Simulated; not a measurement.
# Simulated STM of Au(100)-(3x1) missing row

What would an STM show on Au(100)-(3x1) missing row at several biases?

Program: an electronic-structure code. Level of theory: plane-wave DFT, PBE, built-in PAW, in the first sound run; inputs show where later runs differ. Results are calculated unless marked as measured.

## (1) Starting point

The cell holds 11 atoms: 11 Au. Cell: a = 8.655 Å, b = 2.885 Å, c = 23.120 Å, α = 90.0°, β = 90.0°, γ = 90.0°. Vacuum lies along c.

## (2) Relaxing the slab

The structure is relaxed first, because levels and dipoles at a surface follow the positions of the outer atoms.

The input, input.yaml:

```yaml
crystal:
  lattice:
    - [8.6549870017, 0.0, 0.0]
    - [0.0, 2.8849956672, 0.0]
    - [0.0, 0.0, 23.12]
  atoms:
    - { symbol: Au, position: [0.16666667, 0.5, 0.3676470588] }
    - { symbol: Au, position: [0.5, 0.5, 0.3676470588] }
    - { symbol: Au, position: [0.83333333, 0.5, 0.3676470588] }
    - { symbol: Au, position: [0.0, 0.0, 0.4558823529] }
    - { symbol: Au, position: [0.33333333, 0.0, 0.4558823529] }
    - { symbol: Au, position: [0.66666667, 0.0, 0.4558823529] }
    - { symbol: Au, position: [0.16666667, 0.5, 0.5441176471] }
    - { symbol: Au, position: [0.5, 0.5, 0.5441176471] }
    - { symbol: Au, position: [0.83333333, 0.5, 0.5441176471] }
    - { symbol: Au, position: [0.0, 0.0, 0.6323529412] }
    - { symbol: Au, position: [0.33333333, 0.0, 0.6323529412] }
kpoints:
  mp_grid: { grid: [4, 10, 1] }
hamiltonian:
  xc: pbe
scf:
  occupations: { method: fermi_dirac, width: 0.1 }
  convergence: { dr2_threshold: 1.0e-08 }
efield:
  axis: 3
  dipole_correction: true
  ramp_position: 0.97
  ramp_width: 0.06
relax:
  f_tol: 0.015
  max_steps: 90
  constraints: [{ sites: [0, 1, 2, 3, 4, 5] }]
output:
  write_potential: true
  write_density: true
  volumetric_format: npy
```

On the command line:

```console
dft run input.yaml --threads 4 --pin off --max-ram 6144MiB --backend cpu --events-out ev --progress --plain --runs-dir out
```

Numbers of over 12 decimals in the logs are rounded to 6 here.

The program printed:

```text
Engine: dft, x86_64-unknown-linux-gnu
Pseudopotentials: kind: paw
Pseudopotential: Au, paw, valence charge 19, recommended cutoff 420 eV (normal), Au.paw
Functional definition: PBE
  parameter kappa = 0.804
  parameter beta = 0.066725
  exchange = pbe_x(kappa = kappa, mu = beta*pi^2/3)
  correlation = pbe_c(beta = beta)
Crystal: 11 atoms, lattice volume = 577.297 Å³
Basis set: ecut = 420 eV, 11301 PW (Γ), exchange–correlation on 120×40×320 points (8 copies of the dense FFT grid, shifted against one another)
Bands: 126, of which v1, the nominal top of the filled ones, is band 105 counted from 1 (104 counted from 0)
Symmetry: 4 space group operations
Space group: Pmm2 (ITA 25), of the structure as read, at distance tolerance 8.3e-5 Å
k-points: 18 of 40
Non-local potential: Au, projectors of the file, l = 0: 3, l = 1: 2, l = 2: 2, l = 3: 1
PAW form: soft (Blöchl's): semilocal exchange-correlation on the pseudo side does not see the compensation charge
PAW one-centre angular grid: Au, 590 points (default); XC on 64 Gauss nodes
Initial density: superposition of atomic densities (neutral atoms: chi_scale 0, normalization atom), corrected by the library's trained network
Initial wavefunctions: pseudopotential atomic-orbital guess
Functional: x = pbe(κ = 0.804, μ = 0.219515), c = pbe(β = 0.066725)
SCF iter   1: F=—  HF=-144639.667541 eV  |F-HF|=—  |Δ(HF+E_count)|=         —  Δρ=2.53e-3  dr2=3.90e-1  ethr=1.77e-3  p=0.015 e·Å  D=4.57e-3 V/Å  ΔV_dip=-0.11 eV  dr2_dipole=1.93e-3  V_vac-E_F(+/−)=4.65/4.75 eV  ⟨swp⟩=7.2  Hψ=9269  notcnv=0  defer=102
efield: sawtooth ramp at fractional position 0.9700 (set: `efield.ramp_position`, or a place that a band, a saddle search or an elastic batch's reference lends), width 0.0600; the density the first Hamiltonian is built on has a dipole p = 0.015 e·Å; the dipole correction subtracts the counter field D = 4.57e-3 V/Å, which shifts the + side's vacuum level by -0.11 eV against the − side's; the planar-averaged density in the ramp window peaks in size at 1.2e-5 e/Å³
preconditioner: auto → LDOS  [metal: Δε(μ)=0.013 eV  Ē_g=8.558 eV  σ=0.100 eV  W_gap=0.03  n_scr=100 (ndim 8)  ℏωp=17.0 eV  f_vac=0.611  D(μ)=3.58/eV (n_scr^D=16)  β→1.0]
SCF iter   2: F=—  HF=-144639.681797 eV  |F-HF|=—  |Δ(HF+E_count)|=   1.43e-2  Δρ=2.33e-3  dr2=1.19e-1  ethr=1.87e-4  p=0.016 e·Å  D=4.96e-3 V/Å  ΔV_dip=-0.11 eV  dr2_dipole=4.05e-4  V_vac-E_F(+/−)=5.00/5.12 eV  ⟨swp⟩=2.2  Hψ=3799  notcnv=0  defer=178
SCF iter   3: F=—  HF=-144639.662048 eV  |F-HF|=—  |Δ(HF+E_count)|=   1.97e-2  Δρ=4.54e-4  dr2=1.02e-3  ethr=5.70e-5  p=0.012 e·Å  D=3.80e-3 V/Å  ΔV_dip=-0.09 eV  dr2_dipole=1.93e-6  V_vac-E_F(+/−)=4.95/5.04 eV  ⟨swp⟩=2.0  Hψ=3212  notcnv=0  defer=178
SCF iter   4: F=—  HF=-144639.661939 eV  |F-HF|=—  |Δ(HF+E_count)|=   1.09e-4  Δρ=1.75e-4  dr2=3.01e-4  ethr=4.90e-7  p=0.012 e·Å  D=3.68e-3 V/Å  ΔV_dip=-0.09 eV  dr2_dipole=6.87e-7  V_vac-E_F(+/−)=4.96/5.05 eV  ⟨swp⟩=3.2  Hψ=4618  notcnv=0  defer=178
SCF iter   5: F=—  HF=-144639.661926 eV  |F-HF|=—  |Δ(HF+E_count)|=   1.29e-5  Δρ=5.70e-5  dr2=2.67e-5  ethr=1.44e-7  p=0.011 e·Å  D=3.60e-3 V/Å  ΔV_dip=-0.08 eV  dr2_dipole=1.74e-7  V_vac-E_F(+/−)=4.97/5.05 eV  ⟨swp⟩=2.0  Hψ=3176  notcnv=0  defer=178
SCF iter   6: F=—  HF=-144639.661824 eV  |F-HF|=—  |Δ(HF+E_count)|=   1.03e-4  Δρ=1.64e-5  dr2=2.31e-6  ethr=1.28e-8  p=0.011 e·Å  D=3.57e-3 V/Å  ΔV_dip=-0.08 eV  dr2_dipole=6.01e-8  V_vac-E_F(+/−)=4.97/5.06 eV  ⟨swp⟩=2.5  Hψ=3615  notcnv=0  defer=178
SCF iter   7: F=—  HF=-144639.661515 eV  |F-HF|=—  |Δ(HF+E_count)|=   3.08e-4  Δρ=5.37e-6  dr2=2.40e-7  ethr=1.11e-9  p=0.011 e·Å  D=3.56e-3 V/Å  ΔV_dip=-0.08 eV  dr2_dipole=7.25e-9  V_vac-E_F(+/−)=4.98/5.06 eV  ⟨swp⟩=2.7  Hψ=3940  notcnv=0  defer=172
SCF iter   8: F=—  HF=-144639.661516 eV  |F-HF|=—  |Δ(HF+E_count)|=   2.47e-7  Δρ=2.30e-6  dr2=5.73e-8  ethr=1.15e-10  p=0.011 e·Å  D=3.56e-3 V/Å  ΔV_dip=-0.08 eV  dr2_dipole=2.62e-9  V_vac-E_F(+/−)=4.98/5.06 eV  ⟨swp⟩=2.1  Hψ=3217  notcnv=0  defer=172
SCF iter   9: F=-144639.661516 eV  HF=-144639.661516 eV  |F-HF|=3.85e-8  |Δ(HF+E_count)|=   1.41e-8  Δρ=6.28e-7  dr2=1.76e-9  ethr=4.78e-12  p=0.011 e·Å  D=3.56e-3 V/Å  ΔV_dip=-0.08 eV  dr2_dipole=5.97e-11  V_vac-E_F(+/−)=4.98/5.06 eV  ⟨swp⟩=8.2  Hψ=16202  notcnv=0
SCF 1 converged in 9 iterations: F = -144639.661516 eV  dr2 = 1.76e-9
  greatest PAW one-centre occupation: 1.000 electrons in one spin orbital (limit 2), on the Au atom at site 5 (counted from 0), in its partial waves of l = 0
relax step   1: F+E_penalty+E_count = -144639.66151574 eV  Δ(F+E_penalty+E_count) = +0.000e0 eV  max|allowed force component| = 6.149e-1 eV/Å  Δτ_max = 0.0000 Å  (9 SCF iters, accepted)
Initial density: handed on by an earlier stage of this run
Initial wavefunctions: those handed on with the density
iter 1 solved again at ethr=4.52e-5 eV; its pass at ethr=3.10e-3 eV (dr2=9.46e-2 eV) is discarded
SCF iter   1: F=—  HF=-144639.791363 eV  |F-HF|=—  |Δ(HF+E_count)|=         —  Δρ=4.22e-3  dr2=1.02e-1  ethr=4.52e-5  p=0.011 e·Å  D=3.56e-3 V/Å  ΔV_dip=-0.08 eV  dr2_dipole=1.01e-3  V_vac-E_F(+/−)=4.99/5.07 eV  ⟨swp⟩=2.0  Hψ=8999  notcnv=0  defer=164
efield: sawtooth ramp at fractional position 0.9700 (set: `efield.ramp_position`, or a place that a band, a saddle search or an elastic batch's reference lends), width 0.0600; the density the first Hamiltonian is built on has a dipole p = 0.011 e·Å; the dipole correction subtracts the counter field D = 3.56e-3 V/Å, which shifts the + side's vacuum level by -0.08 eV against the − side's; the planar-averaged density in the ramp window peaks in size at 1.1e-5 e/Å³
preconditioner: auto → LDOS  [metal: Δε(μ)=0.030 eV  Ē_g=8.570 eV  σ=0.100 eV  W_gap=0.08  n_scr=100 (ndim 8)  ℏωp=17.0 eV  f_vac=0.607  D(μ)=3.40/eV (n_scr^D=16)  β→1.0]
SCF iter   2: F=—  HF=-144639.801061 eV  |F-HF|=—  |Δ(HF+E_count)|=   9.70e-3  Δρ=2.84e-3  dr2=1.44e-1  ethr=4.52e-5  p=0.018 e·Å  D=5.64e-3 V/Å  ΔV_dip=-0.13 eV  dr2_dipole=1.13e-2  V_vac-E_F(+/−)=4.90/5.03 eV  ⟨swp⟩=2.1  Hψ=3773  notcnv=0  defer=164
SCF iter   3: F=—  HF=-144639.770180 eV  |F-HF|=—  |Δ(HF+E_count)|=   3.09e-2  Δρ=5.75e-4  dr2=2.30e-3  ethr=4.52e-5  p=0.011 e·Å  D=3.33e-3 V/Å  ΔV_dip=-0.08 eV  dr2_dipole=1.47e-4  V_vac-E_F(+/−)=4.97/5.05 eV  ⟨swp⟩=2.0  Hψ=3741  notcnv=0  defer=164
SCF iter   4: F=—  HF=-144639.769976 eV  |F-HF|=—  |Δ(HF+E_count)|=   2.04e-4  Δρ=2.24e-4  dr2=5.49e-4  ethr=1.10e-6  p=0.011 e·Å  D=3.37e-3 V/Å  ΔV_dip=-0.08 eV  dr2_dipole=7.35e-6  V_vac-E_F(+/−)=4.96/5.04 eV  ⟨swp⟩=3.0  Hψ=4408  notcnv=0  defer=164
[...]
SCF iter   5: F=—  HF=-144639.781827 eV  |F-HF|=—  |Δ(HF+E_count)|=   3.97e-4  Δρ=9.48e-6  dr2=6.66e-7  ethr=6.45e-9  p=0.009 e·Å  D=2.97e-3 V/Å  ΔV_dip=-0.07 eV  dr2_dipole=4.01e-8  V_vac-E_F(+/−)=4.98/5.05 eV  ⟨swp⟩=2.3  Hψ=3697  notcnv=0  defer=179
SCF iter   6: F=—  HF=-144639.781827 eV  |F-HF|=—  |Δ(HF+E_count)|=   5.59e-8  Δρ=3.03e-6  dr2=8.34e-8  ethr=3.18e-10  p=0.009 e·Å  D=2.96e-3 V/Å  ΔV_dip=-0.07 eV  dr2_dipole=4.38e-9  V_vac-E_F(+/−)=4.98/5.05 eV  ⟨swp⟩=2.9  Hψ=4008  notcnv=0  defer=179
SCF iter   7: F=-144639.781827 eV  HF=-144639.781827 eV  |F-HF|=1.57e-8  |Δ(HF+E_count)|=   6.91e-8  Δρ=9.23e-7  dr2=5.66e-9  ethr=4.78e-12  p=0.009 e·Å  D=2.96e-3 V/Å  ΔV_dip=-0.07 eV  dr2_dipole=6.93e-10  V_vac-E_F(+/−)=4.98/5.05 eV  ⟨swp⟩=8.0  Hψ=16167  notcnv=0
SCF 3 converged in 7 iterations: F = -144639.781827 eV  dr2 = 5.66e-9
relax step   3: F+E_penalty+E_count = -144639.78182719 eV  Δ(F+E_penalty+E_count) = -1.236e-2 eV  max|allowed force component| = 4.618e-2 eV/Å  Δτ_max = 0.0313 Å  (7 SCF iters, accepted)
[...]
relax step   4: F+E_penalty+E_count = -144639.78196925 eV  Δ(F+E_penalty+E_count) = -1.421e-4 eV  max|allowed force component| = 3.515e-2 eV/Å  Δτ_max = 0.0145 Å  (7 SCF iters, accepted)
SCF iter   1: F=—  HF=-144639.782634 eV  |F-HF|=—  |Δ(HF+E_count)|=         —  Δρ=1.70e-4  dr2=1.24e-4  ethr=5.86e-7  p=0.009 e·Å  D=2.72e-3 V/Å  ΔV_dip=-0.06 eV  dr2_dipole=3.47e-6  V_vac-E_F(+/−)=4.98/5.05 eV  ⟨swp⟩=3.1  Hψ=5163  notcnv=0  defer=179
efield: sawtooth ramp at fractional position 0.9700 (set: `efield.ramp_position`, or a place that a band, a saddle search or an elastic batch's reference lends), width 0.0600; the density the first Hamiltonian is built on has a dipole p = 0.009 e·Å; the dipole correction subtracts the counter field D = 2.72e-3 V/Å, which shifts the + side's vacuum level by -0.06 eV against the − side's; the planar-averaged density in the ramp window peaks in size at 1.2e-5 e/Å³
preconditioner: auto → LDOS  [metal: Δε(μ)=0.056 eV  Ē_g=8.576 eV  σ=0.100 eV  W_gap=0.14  n_scr=100 (ndim 8)  ℏωp=17.0 eV  f_vac=0.607  D(μ)=3.41/eV (n_scr^D=16)  β→1.0]
SCF iter   2: F=—  HF=-144639.782627 eV  |F-HF|=—  |Δ(HF+E_count)|=   6.35e-6  Δρ=9.05e-5  dr2=9.80e-5  ethr=5.93e-8  p=0.009 e·Å  D=2.78e-3 V/Å  ΔV_dip=-0.06 eV  dr2_dipole=3.38e-6  V_vac-E_F(+/−)=4.98/5.05 eV  ⟨swp⟩=2.2  Hψ=4216  notcnv=0  defer=179
SCF iter   3: F=—  HF=-144639.782544 eV  |F-HF|=—  |Δ(HF+E_count)|=   8.36e-5  Δρ=1.99e-5  dr2=3.20e-6  ethr=4.69e-8  p=0.009 e·Å  D=2.83e-3 V/Å  ΔV_dip=-0.07 eV  dr2_dipole=6.51e-9  V_vac-E_F(+/−)=4.98/5.05 eV  ⟨swp⟩=2.0  Hψ=3518  notcnv=0  defer=179
SCF iter   4: F=—  HF=-144639.782221 eV  |F-HF|=—  |Δ(HF+E_count)|=   3.22e-4  Δρ=7.53e-6  dr2=7.18e-7  ethr=1.53e-9  p=0.009 e·Å  D=2.82e-3 V/Å  ΔV_dip=-0.07 eV  dr2_dipole=1.17e-8  V_vac-E_F(+/−)=4.98/5.05 eV  ⟨swp⟩=3.0  Hψ=4089  notcnv=0  defer=179
SCF iter   5: F=—  HF=-144639.782221 eV  |F-HF|=—  |Δ(HF+E_count)|=   8.78e-8  Δρ=1.80e-6  dr2=3.06e-8  ethr=3.43e-10  p=0.009 e·Å  D=2.83e-3 V/Å  ΔV_dip=-0.07 eV  dr2_dipole=1.14e-9  V_vac-E_F(+/−)=4.98/5.05 eV  ⟨swp⟩=2.0  Hψ=3177  notcnv=0  defer=179
SCF iter   6: F=-144639.782221 eV  HF=-144639.782221 eV  |F-HF|=9.34e-9  |Δ(HF+E_count)|=   9.92e-9  Δρ=6.01e-7  dr2=3.06e-9  ethr=4.78e-12  p=0.009 e·Å  D=2.83e-3 V/Å  ΔV_dip=-0.07 eV  dr2_dipole=1.16e-10  V_vac-E_F(+/−)=4.98/5.05 eV  ⟨swp⟩=10.1  Hψ=15550  notcnv=0
SCF 5 converged in 6 iterations: F = -144639.782221 eV  dr2 = 3.06e-9
relax step   5: F+E_penalty+E_count = -144639.78222122 eV  Δ(F+E_penalty+E_count) = -2.520e-4 eV  max|allowed force component| = 6.340e-4 eV/Å  Δτ_max = 0.0064 Å  (6 SCF iters, accepted)
NSCF: frozen V_eff on 18 k-points
the band table was solved once a step of the walk had ended and its energy, with any forces and stress, was formed, with the checks that follow a solve (12365 applications of the Hamiltonian). They found nothing against the state; the energy, forces and stress were not computed again (output.eigenvalues in the input reference)
WARN: The output density's exchange-correlation potential varies sharply where the density is thin. Do not read a vacuum level from v_tot or v_xc, or from such a field of the output density. On a cell that repeats whose density bears no net charge and no dipole along the vacuum's axis use v_es (v_loc + v_h of the components); under efield.dipole_correction with no amplitude use v_es + v_field, which holds any externa [...]
SCF converged after 6 iterations
Free energy (F): -144639.782221 eV
Harris-Foulkes:  -144639.782221 eV  (|F-HF|=9.34e-9)
Internal energy: -144639.670498 eV  (E = F + TS)
E sigma→0 (E₀):  -144639.726360 eV
Entropy (-TS):   -0.111723 eV (-10.157 meV/atom)
Fermi energy:    3.260399 eV
Dipole field:    D = 0.002839 V/Å  (p = 0.009057 e·Å, saw-weighted, corrected)
Work function:   Φ+ = 4.9807 eV   Φ− = 5.0463 eV
Levels:          The Fermi level and band energies are counted from a zero that moves with the ramp; work functions are not
--- Per-component energies (eV) ---
  E_band       = -5816.752562
  E_kinetic    = 6647.794441
  E_local      = -290698.439595  (includes V_loc(G=0)·N_el)
  E_nonlocal   = 819.342362
  E_hartree    = 142206.762002
  E_xc         = -2500.430877
  E_vxc        = -3016.483205  (∫ρ·V_xc dr)
  E_paw        = -106776.682948  (= ΣΔE_a)
  E_vpaw       = -3982.641088  (= ΣTr[D̂ρ^β])
  E_aug_tail   = 0.015972  (compensation charges beyond the density's cutoff)
  E_efield     = 0.000013  (sawtooth field / dipole correction)
  E_vefield    = 0.138601  (∫n·V_field dr)
  E_ewald      = 105661.968132
  E_smearing   = -0.111723  (= −TS)
  E_closure    = -0.000000  (closes the sum)
  Σ components = -144639.782221   (vs F -144639.782221, Δ=0.00e0)
--- Forces (eV/Å), atoms counted from 1 ---
  atom   1  Au     0.00000000    -0.00000000    -0.40596197
  atom   2  Au    -0.02007527    -0.00000000    -0.30120311
  atom   3  Au     0.02007527     0.00000000    -0.30120311
  atom   4  Au    -0.10669552    -0.00000000     0.23846055
  atom   5  Au     0.10669552     0.00000000     0.23846055
  atom   6  Au    -0.00000000    -0.00000000     0.53117540
  atom   7  Au    -0.00000000    -0.00000000     0.00009554
  atom   8  Au    -0.00037917    -0.00000000     0.00003504
  atom   9  Au     0.00037917     0.00000000     0.00003504
  atom  10  Au    -0.00063396     0.00000000     0.00006249
  atom  11  Au     0.00063396    -0.00000000     0.00006249
  max |Σ_I F_I| component: 1.89e-5 eV/Å
--- Band table (eV; the first three rows and the last of 18) ---
  k-point 0: bands = [... 101 lower, 1.4037, 1.4617, 1.4938, 1.5521, 1.5812, 2.8769, 3.1037, 3.8042, ... 17 higher]
  k-point 1: bands = [... 101 lower, 1.4186, 1.4418, 1.5068, 1.7431, 1.9318, 3.2880, 3.3991, 4.2120, ... 17 higher]
  k-point 2: bands = [... 101 lower, 1.4872, 1.5304, 1.8413, 2.2504, 2.6396, 4.0258, 4.1001, 5.0163, ... 17 higher]
  k-point 17: bands = [... 101 lower, 3.7846, 3.7959, 4.3889, 4.5612, 4.6869, 5.2276, 5.7812, 5.8452, ... 17 higher]
--- Relaxed structure (5 steps of the walk, 5 accepted, 0 SCFs on fresh bases) ---
  F+E_penalty+E_count = -144639.78222122 eV   max|allowed force component| = 6.340e-4 eV/Å
  atoms:
    - { symbol: Au, position: [0.166667, 0.500000, 0.367647] }
    - { symbol: Au, position: [0.500000, 0.500000, 0.367647] }
    - { symbol: Au, position: [0.833333, 0.500000, 0.367647] }
    - { symbol: Au, position: [1.6666666607429387e-9, 0.0, 0.455882] }
    - { symbol: Au, position: [0.333333, 0.0, 0.455882] }
    - { symbol: Au, position: [0.666667, 0.0, 0.455882] }
    - { symbol: Au, position: [0.166667, 0.500000, 0.545403] }
    - { symbol: Au, position: [0.507367, 0.500000, 0.551281] }
    - { symbol: Au, position: [0.825967, 0.500000, 0.551281] }
    - { symbol: Au, position: [0.00109536, 0, 0.635159] }
    - { symbol: Au, position: [0.332238, 0, 0.635159] }
```

Run time: 74 s. Hardware: 4 threads of AMD EPYC 9R14 (Zen 4), shared host; peak memory 2.1 GiB.

Step by step:

| step | energy less that of the first step (eV) | largest force component (eV/Å) |
| --- | --- | --- |
| 1 | 0.0000 | 0.6149 |
| 2 | -0.1080 | 0.2830 |
| 3 | -0.1203 | 0.0462 |
| 4 | -0.1205 | 0.0352 |
| 5 | -0.1207 | 0.0006 |

Forces are held to the 4 operations that the run works with; a distortion that breaks them can't arise in this run.

The atoms that moved most (Å):

| atom | dx | dy | dz | length |
| --- | --- | --- | --- | --- |
| Au8 | 0.064 | 0.000 | 0.166 | 0.177 |
| Au9 | -0.064 | 0.000 | 0.166 | 0.177 |
| Au10 | 0.009 | 0.000 | 0.065 | 0.066 |
| Au11 | -0.009 | 0.000 | 0.065 | 0.066 |
| Au7 | 0.000 | 0.000 | 0.030 | 0.030 |

Final coordinates:

```cif
data_structure
_symmetry_space_group_name_H-M 'P 1'
_symmetry_Int_Tables_number 1
_cell_length_a 8.6550
_cell_length_b 2.8850
_cell_length_c 23.1200
_cell_angle_alpha 90.000
_cell_angle_beta 90.000
_cell_angle_gamma 90.000
_cell_volume 577.30
loop_
_atom_site_label
_atom_site_type_symbol
_atom_site_fract_x
_atom_site_fract_y
_atom_site_fract_z
_atom_site_occupancy
Au1 Au 0.16667 0.50000 0.36765 1
Au2 Au 0.50000 0.50000 0.36765 1
Au3 Au 0.83333 0.50000 0.36765 1
Au4 Au 0.00000 0.00000 0.45588 1
Au5 Au 0.33333 0.00000 0.45588 1
Au6 Au 0.66667 0.00000 0.45588 1
Au7 Au 0.16667 0.50000 0.54540 1
Au8 Au 0.50737 0.50000 0.55128 1
Au9 Au 0.82597 0.50000 0.55128 1
Au10 Au 0.00110 0.00000 0.63516 1
Au11 Au 0.33224 0.00000 0.63516 1
```

Numbers from this step:

```
energy at zero smearing        : -144639.7264 eV
work function, upper face      : 4.981 eV
work function, lower face      : 5.046 eV
dipole along the normal        : 0.009057 e·Å
step between the vacuum levels : -0.06564 eV
```

The relaxation took 5 steps and lowered the energy by 0.12 eV; the largest force on the free atoms ends at 6.3e-4 eV/Å.

The work function of the upper face is 4.98 eV.

(Part 1 of 3 ends here.)

[Logs are printed without paths, hosts, clocks, repeated set-up lines and the standing remarks that a program may print on its own settings, such as how far it seeks lower states.]

[Hosts, paths, dates, database ids (printed as entryN), source tags and the programs' standing remarks are cut or masked in the printed files.]
